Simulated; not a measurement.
# SnSe2/ZrS2: band offsets and transmission through a thin layer

Aim: the band alignment of SnSe2/ZrS2 and what a thin layer of the second crystal passes. The lead is SnSe2 1T layers and the layer set into it ZrS2 1T layers, on a common net of side 3.84 Å (+0.0 % and +4.6 % against typed lattice constants near PBE's). Layer spacings come from each crystal relaxed along the normal on that net, and the joins take the mean spacing. The first steps treat the bulk crystals alone. r2SCAN has lattice constants of its own, so the true strain differs.

Main program and level: unnamed code; r2SCAN+D3(BJ) DFT, plane waves, PAW files, in the first sound run; inputs show where later runs differ.

### 1. The starting structure

It takes space group P-3m1 (No. 164, trigonal). The conventional cell has a = 3.840 Å, b = 3.840 Å, c = 5.830 Å, α = 90.00°, β = 90.00°, γ = 120.00°. Nearest to S lie 3 Zr at 2.65 Å. Nearest to Zr lie 6 S at 2.65 Å. Farther neighbours and most contacts between anions are not listed.

Coordinates:

```cif
data_structure
_symmetry_space_group_name_H-M 'P 1'
_symmetry_Int_Tables_number 1
_cell_length_a 3.8400
_cell_length_b 3.8400
_cell_length_c 5.8300
_cell_angle_alpha 90.000
_cell_angle_beta 90.000
_cell_angle_gamma 120.000
_cell_volume 74.45
loop_
_atom_site_label
_atom_site_type_symbol
_atom_site_fract_x
_atom_site_fract_y
_atom_site_fract_z
_atom_site_occupancy
S1 S 0.33333 0.66667 0.00000 1
Zr2 Zr 0.00000 0.00000 0.24871 1
S3 S 0.66667 0.33333 0.49743 1
```

### 2. Relaxing along the normal, strain 0.0463, crystal ZrS2 1T layers

The crystal is held to the common net and relaxed along the normal.

Input file input.yaml:

```yaml
crystal:
  lattice:
    - [3.84, 0.0, 0.0]
    - [-1.92, 3.3255375505, 0.0]
    - [0.0, 0.0, 5.83]
  atoms:
    - { symbol: S, position: [0.3333333333, 0.6666666667, 0.0] }
    - { symbol: Zr, position: [0.0, 0.0, 0.2487135506] }
    - { symbol: S, position: [0.6666666667, 0.3333333333, 0.4974271012] }
kpoints:
  mp_grid: { grid: [8, 8, 4] }
scf:
  occupations: { method: fixed }
  max_iter: 120
hamiltonian:
  xc: r2scan
  dispersion: d3bj
output: {}
relax:
  f_tol: 0.01
  max_steps: 40
  cell: { fix: [a, b, angles] }
```

The run is started by

```
> dft run input.yaml --threads 4 --pin off --max-ram 8192MiB --backend cpu --events-out ev --progress --plain --runs-dir out
```

Numbers of over 12 decimals in the logs are rounded to 6 here.

Log:

```text
Warning: the engine holds no damping parameters fitted to this dispersion correction and functional, so the run takes those fitted to r2scan beside the three-body term, which d3bj leaves out (hamiltonian.dispersion, under Limitations)
Engine: dft, x86_64-unknown-linux-gnu
Pseudopotentials: kind: paw
Pseudopotential: S, paw, valence charge 6, recommended cutoff 500 eV (meta_gga), S.paw
Pseudopotential: Zr, paw, valence charge 12, recommended cutoff 500 eV (meta_gga), Zr.paw
Functional definition: r2SCAN
  parameter k0 = 0.174
  parameter k1 = 0.065
  parameter a1 = 4.9479
  exchange = r2scan_x(k0 = k0, k1 = k1, a1 = a1)
  correlation = r2scan_c
Crystal: 3 atoms, lattice volume = 74.449 Å³
Basis set: ecut = 500 eV, 1875 PW (Γ), exchange–correlation on 120×120×180 points (64 copies of the dense FFT grid, shifted against one another)
Bands: 16, of which v1, the nominal top of the filled ones, is band 12 counted from 1 (11 counted from 0)
Symmetry: 12 space group operations
Space group: P-3m1 (ITA 164), of the structure as read, at distance tolerance 4.2e-5 Å
k-points: 35 of 256
Non-local potential: S, projectors of the file, l = 0: 2, l = 1: 2, l = 2: 2
Non-local potential: Zr, projectors of the file, l = 0: 3, l = 1: 2, l = 2: 2, l = 3: 2
PAW form: soft (Blöchl's): semilocal exchange-correlation on the pseudo side does not see the compensation charge
PAW frozen core: S, regenerated for the run's functional (the file was generated under x = pbe(κ = 0.804, μ = 0.219515), c = pbe(β = 0.066725))
PAW frozen core: Zr, regenerated for the run's functional (the file was generated under x = pbe(κ = 0.804, μ = 0.219515), c = pbe(β = 0.066725))
PAW one-centre angular grid: S, 302 points (default); XC on 160 Gauss nodes
PAW one-centre angular grid: Zr, 590 points (default); XC on 160 Gauss nodes
Initial density: superposition of atomic densities (neutral atoms: chi_scale 0, normalization atom), corrected by the library's trained network
Initial wavefunctions: pseudopotential atomic-orbital guess
Functional: x = r2scan, c = r2scan; τ floored in thin density (d = 2e-4 eV/Å³)
SCF iter   1: F=—  HF=-6012.304965 eV  |F-HF|=—  |Δ(HF+E_count)|=         —  Δρ=7.52e-3  dr2=8.72e-2  dr2_τ=2.92e-2  ethr=1.77e-3  ⟨swp⟩=4.8  Hψ=2753  notcnv=0  defer=38
preconditioner: auto → Resta (q_TF=auto, 2.259 Å⁻¹)  ε∞=5.7  [insulator: Δε(μ)=1.310 eV  Ē_g=7.952 eV  n_scr=22 (ndim 8)  ℏωp=17.2 eV  f_vac=0.017  ε∞_Penn≈5.7]
SCF iter   2: F=—  HF=-6012.312613 eV  |F-HF|=—  |Δ(HF+E_count)|=   7.65e-3  Δρ=3.40e-3  dr2=8.11e-3  dr2_τ=1.68e-3  ethr=3.63e-4  ⟨swp⟩=2.6  Hψ=1174  notcnv=0  defer=69
SCF iter   3: F=—  HF=-6012.312684 eV  |F-HF|=—  |Δ(HF+E_count)|=   7.10e-5  Δρ=1.29e-3  dr2=1.00e-3  dr2_τ=5.24e-5  ethr=3.38e-5  ⟨swp⟩=2.1  Hψ=900  notcnv=0  defer=70
SCF iter   4: F=—  HF=-6012.312816 eV  |F-HF|=—  |Δ(HF+E_count)|=   1.31e-4  Δρ=1.75e-4  dr2=2.78e-5  dr2_τ=2.93e-6  ethr=4.17e-6  ⟨swp⟩=2.7  Hψ=936  notcnv=0  defer=70
SCF iter   5: F=—  HF=-6012.312830 eV  |F-HF|=—  |Δ(HF+E_count)|=   1.46e-5  Δρ=4.37e-5  dr2=2.30e-6  dr2_τ=1.09e-7  ethr=1.16e-7  ⟨swp⟩=2.4  Hψ=902  notcnv=0
SCF iter   6: F=—  HF=-6012.312831 eV  |F-HF|=—  |Δ(HF+E_count)|=   8.89e-7  Δρ=1.03e-5  dr2=1.38e-7  dr2_τ=8.21e-9  ethr=9.60e-9  ⟨swp⟩=2.0  Hψ=793  notcnv=0  defer=1
SCF iter   7: F=-6012.312831 eV  HF=-6012.312831 eV  |F-HF|=1.04e-9  |Δ(HF+E_count)|=   9.05e-9  Δρ=1.68e-6  dr2=2.40e-9  dr2_τ=1.86e-10  ethr=4.17e-10  ⟨swp⟩=4.0  Hψ=1888  notcnv=0
SCF 1 converged in 7 iterations: F = -6012.312831 eV  dr2 = 2.40e-9
  greatest PAW one-centre occupation: 0.988 electrons in one spin orbital (limit 2), on the Zr atom at site 1 (counted from 0), in its partial waves of l = 0
relax step   1: F+E_penalty+E_count = -6012.31283104 eV  Δ(F+E_penalty+E_count) = +0.000e0 eV  max|allowed force component| = 8.812e-1 eV/Å  Δτ_max = 0.0000 Å  P = -8.229 GPa  Ω = 74.449 Å³  fix = [a, b, alpha, beta, gamma]  reactions: a -9.659, b -9.659 GPa  (7 SCF iters, dr2 threshold 1.00e-7 eV, accepted)
Crystal: 3 atoms, lattice volume = 73.347 Å³
Basis set: ecut = 500 eV, 1851 PW (Γ), exchange–correlation on 120×120×180 points (64 copies of the dense FFT grid, shifted against one another)
Initial density: handed on by an earlier stage of this run
Initial wavefunctions: those handed on with the density
iter 1 solved again at ethr=2.83e-4 eV; its pass at ethr=3.10e-3 eV (dr2=6.79e-2 eV) is discarded
SCF iter   1: F=—  HF=-6012.052944 eV  |F-HF|=—  |Δ(HF+E_count)|=         —  Δρ=7.48e-3  dr2=8.08e-2  dr2_τ=2.77e-1  ethr=2.83e-4  ⟨swp⟩=1.0  Hψ=3409  notcnv=0  defer=10
automatic band count: iteration 1 solves 15 bands in place of 16: the levels show a gap, and the empty bands left out lie too high to hold charge; the band table lists the bands solved (type scf.n_extra_bands for more)
eigensolver tolerance schedule calibrated: the retry pair's looser diagonalisation under-reported the residual by θ = 0.16 (0.15/decade); ethr = c·dr2/N_el runs at the constant in force after the calibration composes with the one it found (an armed cap, an earlier calibration), c = 4.2e-2
preconditioner: auto → Resta (q_TF=auto, 2.265 Å⁻¹)  ε∞=6.3  [insulator: Δε(μ)=1.376 eV  Ē_g=7.512 eV  n_scr=22 (ndim 8)  ℏωp=17.3 eV  f_vac=0.049  ε∞_Penn≈6.3]
SCF iter   2: F=—  HF=-6012.218652 eV  |F-HF|=—  |Δ(HF+E_count)|=   1.66e-1  Δρ=3.70e-3  dr2=1.07e-2  dr2_τ=1.32e-3  ethr=1.43e-4  ⟨swp⟩=3.2  Hψ=1235  notcnv=0  defer=21
SCF iter   3: F=—  HF=-6012.218323 eV  |F-HF|=—  |Δ(HF+E_count)|=   3.29e-4  Δρ=1.94e-3  dr2=3.18e-3  dr2_τ=1.35e-4  ethr=1.90e-5  ⟨swp⟩=2.3  Hψ=830  notcnv=0  defer=35
SCF iter   4: F=—  HF=-6012.218624 eV  |F-HF|=—  |Δ(HF+E_count)|=   3.01e-4  Δρ=3.35e-4  dr2=8.05e-5  dr2_τ=3.53e-6  ethr=5.62e-6  ⟨swp⟩=2.7  Hψ=910  notcnv=0  defer=35
SCF iter   5: F=—  HF=-6012.218700 eV  |F-HF|=—  |Δ(HF+E_count)|=   7.58e-5  Δρ=7.99e-5  dr2=3.85e-6  dr2_τ=2.15e-7  ethr=1.42e-7  ⟨swp⟩=2.0  Hψ=898  notcnv=0  defer=34
SCF iter   6: F=-6012.218706 eV  HF=-6012.218706 eV  |F-HF|=7.41e-8  |Δ(HF+E_count)|=   5.70e-6  Δρ=1.48e-5  dr2=2.52e-7  dr2_τ=1.43e-8  ethr=5.31e-10  ⟨swp⟩=4.0  Hψ=2526  notcnv=0
SCF 2 converged in 6 iterations: F = -6012.218706 eV  dr2 = 2.52e-7
  greatest PAW one-centre occupation: 0.988 electrons in one spin orbital (limit 2), on the Zr atom at site 1 (counted from 0), in its partial waves of l = 1
relax step   2: F+E_penalty+E_count = -6012.21870594 eV  Δ(F+E_penalty+E_count) = +9.413e-2 eV  max|allowed force component| = 1.375e0 eV/Å  Δτ_max = 0.1983 Å  P = +1.969 GPa  Ω = 73.347 Å³  energy of the carried Pulay correction = +2.427e-4 eV  fix = [a, b, alpha, beta, gamma]  (6 SCF iters, dr2 threshold 3.00e-7 eV, rejected (line search))
Crystal: 3 atoms, lattice volume = 72.755 Å³
Basis set: ecut = 500 eV, 1839 PW (Γ), exchange–correlation on 120×120×180 points (64 copies of the dense FFT grid, shifted against one another)
iter 1 solved again at ethr=1.07e-4 eV; its pass at ethr=3.10e-3 eV (dr2=2.58e-2 eV) is discarded
SCF iter   1: F=—  HF=-6012.459871 eV  |F-HF|=—  |Δ(HF+E_count)|=         —  Δρ=4.74e-3  dr2=2.38e-2  dr2_τ=1.32e-1  ethr=1.07e-4  ⟨swp⟩=1.3  Hψ=3136  notcnv=0  defer=54
preconditioner: auto → Resta (q_TF=auto, 2.268 Å⁻¹)  ε∞=5.7  [insulator: Δε(μ)=1.353 eV  Ē_g=8.023 eV  n_scr=22 (ndim 8)  ℏωp=17.4 eV  f_vac=0.017  ε∞_Penn≈5.7]
SCF iter   2: F=—  HF=-6012.392515 eV  |F-HF|=—  |Δ(HF+E_count)|=   6.74e-2  Δρ=2.32e-3  dr2=3.25e-3  dr2_τ=3.67e-4  ethr=9.92e-5  ⟨swp⟩=2.1  Hψ=923  notcnv=0  defer=62
SCF iter   3: F=—  HF=-6012.392816 eV  |F-HF|=—  |Δ(HF+E_count)|=   3.01e-4  Δρ=1.10e-3  dr2=8.58e-4  dr2_τ=3.90e-5  ethr=1.35e-5  ⟨swp⟩=2.9  Hψ=888  notcnv=0  defer=70
SCF iter   4: F=—  HF=-6012.392998 eV  |F-HF|=—  |Δ(HF+E_count)|=   1.82e-4  Δρ=1.92e-4  dr2=2.73e-5  dr2_τ=1.17e-6  ethr=3.58e-6  ⟨swp⟩=2.7  Hψ=971  notcnv=0  defer=70
SCF iter   5: F=—  HF=-6012.393015 eV  |F-HF|=—  |Δ(HF+E_count)|=   1.70e-5  Δρ=3.32e-5  dr2=1.22e-6  dr2_τ=5.37e-8  ethr=1.14e-7  ⟨swp⟩=2.0  Hψ=840  notcnv=0  defer=14
SCF iter   6: F=—  HF=-6012.393015 eV  |F-HF|=—  |Δ(HF+E_count)|=   4.50e-7  Δρ=1.03e-5  dr2=1.30e-7  dr2_τ=1.33e-8  ethr=5.06e-9  ⟨swp⟩=2.0  Hψ=780  notcnv=0  defer=8
SCF iter   7: F=—  HF=-6012.393015 eV  |F-HF|=—  |Δ(HF+E_count)|=   5.76e-8  Δρ=2.74e-6  dr2=9.56e-9  dr2_τ=2.23e-10  ethr=5.40e-10  ⟨swp⟩=2.1  Hψ=789  notcnv=0  defer=8
SCF iter   8: F=—  HF=-6012.393015 eV  |F-HF|=—  |Δ(HF+E_count)|=   4.51e-9  Δρ=6.58e-7  dr2=9.87e-10  dr2_τ=2.37e-11  ethr=3.99e-11  ⟨swp⟩=2.0  Hψ=772  notcnv=0  defer=8
SCF iter   9: F=—  HF=-6012.393015 eV  |F-HF|=—  |Δ(HF+E_count)|=  1.50e-10  Δρ=1.57e-7  dr2=5.21e-11  dr2_τ=1.14e-12  ethr=4.11e-12  ⟨swp⟩=2.0  Hψ=764  notcnv=0  defer=8
SCF iter  10: F=-6012.393015 eV  HF=-6012.393015 eV  |F-HF|=9.09e-13  |Δ(HF+E_count)|=  1.27e-11  Δρ=1.91e-8  dr2=2.38e-13  dr2_τ=2.62e-14  ethr=1.00e-12  ⟨swp⟩=6.1  Hψ=2599  notcnv=0
SCF 3 converged in 10 iterations: F = -6012.393015 eV  dr2 = 2.38e-13
relax step   3: F+E_penalty+E_count = -6012.39301535 eV  Δ(F+E_penalty+E_count) = -8.018e-2 eV  max|allowed force component| = 7.255e-3 eV/Å  Δτ_max = 0.0585 Å  P = -4.357 GPa  Ω = 72.755 Å³  energy of the carried Pulay correction = +3.748e-4 eV  fix = [a, b, alpha, beta, gamma]  reactions: a -6.560, b -6.560 GPa  (10 SCF iters, accepted)
[...]
relax step   4: F+E_penalty+E_count = -6012.39303453 eV  Δ(F+E_penalty+E_count) = -1.918e-5 eV  max|allowed force component| = 3.843e-4 eV/Å  Δτ_max = 0.0032 Å  P = -4.355 GPa  Ω = 72.912 Å³  energy of the carried Pulay correction = +3.397e-4 eV  fix = [a, b, alpha, beta, gamma]  reactions: a -6.539, b -6.539 GPa  (7 SCF iters, accepted)
Initial wavefunctions: pseudopotential atomic-orbital guess (no wavefunctions were taken with the density)
iter 1 solved again at ethr=7.24e-8 eV; its pass at ethr=3.10e-3 eV (dr2=1.74e-5 eV) is discarded
SCF iter   1: F=—  HF=-6012.392716 eV  |F-HF|=—  |Δ(HF+E_count)|=         —  Δρ=4.19e-5  dr2=1.25e-7  dr2_τ=1.29e-6  ethr=7.24e-8  ⟨swp⟩=3.3  Hψ=4385  notcnv=0  defer=70
preconditioner: auto → Resta (q_TF=auto, 2.267 Å⁻¹)  ε∞=5.7  [insulator: Δε(μ)=1.364 eV  Ē_g=7.991 eV  n_scr=22 (ndim 8)  ℏωp=17.4 eV  f_vac=0.019  ε∞_Penn≈5.7]
SCF iter   2: F=—  HF=-6012.392716 eV  |F-HF|=—  |Δ(HF+E_count)|=   3.58e-7  Δρ=2.16e-5  dr2=3.32e-8  dr2_τ=6.56e-8  ethr=5.20e-10  ⟨swp⟩=2.0  Hψ=969  notcnv=0  defer=6
SCF iter   3: F=—  HF=-6012.392716 eV  |F-HF|=—  |Δ(HF+E_count)|=   1.08e-7  Δρ=1.50e-6  dr2=1.89e-9  dr2_τ=4.14e-10  ethr=1.38e-10  ⟨swp⟩=2.0  Hψ=974  notcnv=0  defer=6
SCF iter   4: F=—  HF=-6012.392716 eV  |F-HF|=—  |Δ(HF+E_count)|=  4.55e-12  Δρ=5.44e-7  dr2=9.91e-11  dr2_τ=2.58e-11  ethr=7.86e-12  ⟨swp⟩=2.8  Hψ=848  notcnv=0  defer=6
SCF iter   5: F=-6012.392716 eV  HF=-6012.392716 eV  |F-HF|=9.09e-13  |Δ(HF+E_count)|=  1.02e-10  Δρ=9.01e-8  dr2=3.12e-12  dr2_τ=8.96e-13  ethr=1.00e-12  ⟨swp⟩=6.1  Hψ=2602  notcnv=0
SCF 5 converged in 5 iterations: F = -6012.392716 eV  dr2 = 3.12e-12
relax step   5: F+E_penalty+E_count = -6012.39271590 eV  Δ(F+E_penalty+E_count) = +3.186e-4 eV  max|allowed force component| = 3.800e-4 eV/Å  Δτ_max = 0.0000 Å  P = -4.357 GPa  Ω = 72.912 Å³  fix = [a, b, alpha, beta, gamma]  reactions: a -6.540, b -6.540 GPa  stress off target by 1.00e-2 GPa on what of the cell is left free  SCF on the basis re-selected at this cell (its energy is not comparable with the rows above)  (5 SCF iters)
basis re-selected at this cell: Δ(F+E_penalty+E_count) = +3.186e-4 eV, ΔP = -0.002 GPa vs the last step (what re-selecting the basis moved, of the pressure what is left beyond the Pulay correction that the steps carried, after the strain that the cell walked since its last selection, with what the two solves' SCF thresholds leave and, on support functions, any second-order correction that the steps lacked; it is no m [...]
SCF converged after 5 iterations
Free energy (F): -6012.392716 eV
Harris-Foulkes:  -6012.392716 eV  (|F-HF|=9.09e-13)
Internal energy: -6012.392716 eV  (E = F + TS)
E sigma→0 (E₀):  -6012.392716 eV
Fermi energy:    6.306478 eV
--- Per-component energies (eV) ---
  E_band       = -201.146562
  E_kinetic    = 542.318489
  E_local      = -1316.148576  (includes V_loc(G=0)·N_el)
  E_nonlocal   = 133.283583
  E_hartree    = 453.712605
  E_xc         = -339.203350
  E_vxc        = -399.663413  (∫ρ·V_xc dr)
  E_paw        = -4188.808535  (= ΣΔE_a)
  E_vpaw       = -89.528255  (= ΣTr[D̂ρ^β])
  E_aug_tail   = 0.000011  (compensation charges beyond the density's cutoff)
  E_vtau       = 21.166437  (kinetic-family band-sum trace: ∫τ·v_τ [+ j·A + Jᵃ·Aᵃ] dr)
  E_ewald      = -1296.698715
  E_disp       = -0.463954  (pairwise vdW)
  E_core_change = -0.384275  (= ΣΔE_core)
  E_smearing   = -0.000000  (= −TS)
  E_closure    = 0.000000  (closes the sum)
  Σ components = -6012.392716   (vs F -6012.392716, Δ=0.00e0)
--- Forces (eV/Å), atoms counted from 1 ---
  atom   1  S     -0.00000000    -0.00000000     0.00038005
  atom   2  Zr     0.00000000     0.00000000     0.00000000
  atom   3  S      0.00000000     0.00000000    -0.00038005
  max |Σ_I F_I| component: 9.25e-18 eV/Å
--- Stress (GPa, compression-positive) ---
       -6.540382       0.000000      -0.000000
        0.000000      -6.540382      -0.000000
       -0.000000      -0.000000       0.010004
  P = ⅓ Tr σ = -4.3569 GPa (-43.569 kbar)
--- Relaxed structure (4 steps of the walk, 3 accepted, 1 SCFs on fresh bases) ---
  F+E_penalty+E_count = -6012.39271590 eV   max|allowed force component| = 3.800e-4 eV/Å   (the final SCF, on the basis selected at the relaxed cell)
  cell:  # Å, volume = 72.9119 Å³
    - [3.840000, 0, 0]
    - [-1.920000, 3.325538, 0]
    - [0, 0, 5.709597]
  atoms:
    - { symbol: S, position: [0.333333, 0.666667, 0.010580] }
    - { symbol: Zr, position: [0, 0, 0.2487135506] }
    - { symbol: S, position: [0.666667, 0.333333, 0.486847] }
```

Run time: 4.7 s. Hardware: 4 threads of Intel Xeon 6975P-C (Granite Rapids), shared host; peak memory 0.64 GiB; 16 s of CPU time.

The steps of the relaxation:

```csv
step,energy less that of the first step (eV),largest force component (eV/Å),pressure (GPa),volume (Å³)
1,0.0000,0.8812,-8.23,74.45
2,0.0941,1.3751,1.97,73.35
3,-0.0802,0.0073,-4.36,72.75
4,-0.0802,0.0004,-4.35,72.91
5*,-0.0799,0.0004,-4.36,72.91
```

Relaxation steps marked * repeat the geometry before them on a plane-wave basis chosen anew for their cell, so energy and pressure can jump there. Relaxation step 2 was tried and not accepted.

The run keeps the 12 symmetry operations that it works with, so distortions that break them were not tested.

```csv
"conventional cell, symmetrised",before,after,change
a (Å),3.840,3.840,-0.0 %
b (Å),3.840,3.840,-0.0 %
c (Å),5.830,5.710,-2.1 %
volume (Å³/atom),24.82,24.30,-2.1 %
```

The atoms that moved most (Å, as changes of fractional coordinates times the final cell):

```csv
atom,dx,dy,dz,length
S3,0.000,0.000,-0.060,0.060
S1,0.000,0.000,0.060,0.060
```

Final coordinates:

```xyz
3
Lattice="3.8400 0.0000 0.0000 -1.9200 3.3255 0.0000 0.0000 0.0000 5.7096" Properties=species:S:1:pos:R:3 pbc="T T T"
S     0.0000    2.2170    0.0604
Zr    0.0000    0.0000    1.4201
S     1.9200    1.1085    2.7797
```

This step gave:

```yaml
free_energy: -6012.3927 eV
fermi_energy: 6.306 eV
pressure: -4.357 GPa
```

The relaxation ends with a largest force component of 3.8e-4 eV/Å.

(Part 1 of 5 ends here.)

[Logs are printed without paths, hosts, clocks, repeated set-up lines and the standing remarks that a program may print on its own settings, such as how far it seeks lower states.]

[Hosts, paths, dates, database ids (printed as entryN), source tags and the programs' standing remarks are cut or masked in the printed files.]
